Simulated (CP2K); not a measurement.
Two runs for the C K edge of phenolate. Run A: CP2K XAS_TDP, all-electron GAPW, PBEh(45%), aug-cc-pVDZ, TDA, no relativity. Run B differs in one setting.

First lines with a strength over 0.0015. A:

```tsv
atom	energy (eV)	states	strength, one atom
C2 (bonded to 2 C and O)	282.78	1	0.0638
	286.07	1	0.0018
	287.58	1	0.0057
	288.21	1	0.0016
	289.31	1	0.0097
C3 (bonded to 2 C and H), 2 alike	281.31	1	0.0419
	282.35	1	0.0034
	284.39	1	0.0072
	284.40	1	0.0019
	285.09	1	0.0037
C4 (bonded to 2 C and H), 2 alike	281.67	1	0.0527
	282.75	1	0.0069
	284.29	1	0.0015
	284.89	1	0.0019
	284.98	1	0.0117
C5 (bonded to 2 C and H)	282.22	1	0.0062
	282.27	1	0.0461
	284.34	1	0.0016
	284.52	1	0.0108
	285.68	1	0.0029
```

B:

```tsv
atom	energy (eV)	states	strength, one atom
C2 (bonded to 2 C and O)	286.57	1	0.0754
	291.29	1	0.0033
	292.33	1	0.0031
	292.42	2	0.0022
	292.89	1	0.0043
C3 (bonded to 2 C and H), 2 alike	285.51	1	0.0513
	287.36	1	0.0084
	288.06	1	0.0021
	289.35	1	0.0112
	289.47	1	0.0023
C4 (bonded to 2 C and H), 2 alike	285.66	1	0.0626
	287.69	1	0.0130
	289.75	1	0.0034
	289.90	1	0.0103
	289.97	1	0.0018
C5 (bonded to 2 C and H)	286.45	1	0.0551
	287.13	1	0.0111
	289.37	1	0.0129
	290.89	1	0.0022
	292.08	1	0.0062
```

**Question.** Which was it: the basis, GW2X switched on, the functional, scalar relativity switched on?

The functional (functional from PBEh(45%) to PBEh(60%); the lines alone don't name the new value). A functional moves all lines by electronvolts and changes their spacings and strengths. Against PBEh(45%) in aug-cc-pVDZ, the leading lines move by +3.79 eV (C2, to 286.57), +4.20 eV (C3, to 285.51) and +3.99 eV (C4, to 285.66); the strength of C2's goes from 0.0638 to 0.0754. For C5 the rule picks another line of the list in the two runs, so no shift is given. The next line of C2 over the strength cut lies 4.72 eV higher, against 3.29.

Measured cost of the runs behind these results (CP2K, core-level spectrum, C6H5O, 12 atoms, charge -1, basis aug-cc-pVDZ), all on 2 threads of Arm Neoverse V2, shared host:

| level | wall time |
| --- | --- |
| PBEh(45%), all-electron | 75 s |
| PBEh(60%), all-electron | 78 s |

[Banner, clock and machine lines of the logs are left out without a mark of their own.]

[Logs are printed without paths, hosts, clocks, repeated set-up lines and the standing remarks that a program may print on its own settings, such as how far it seeks lower states.]

[Hosts, paths, dates, database ids (printed as entryN), source tags and the programs' standing remarks are cut or masked in the printed files.]
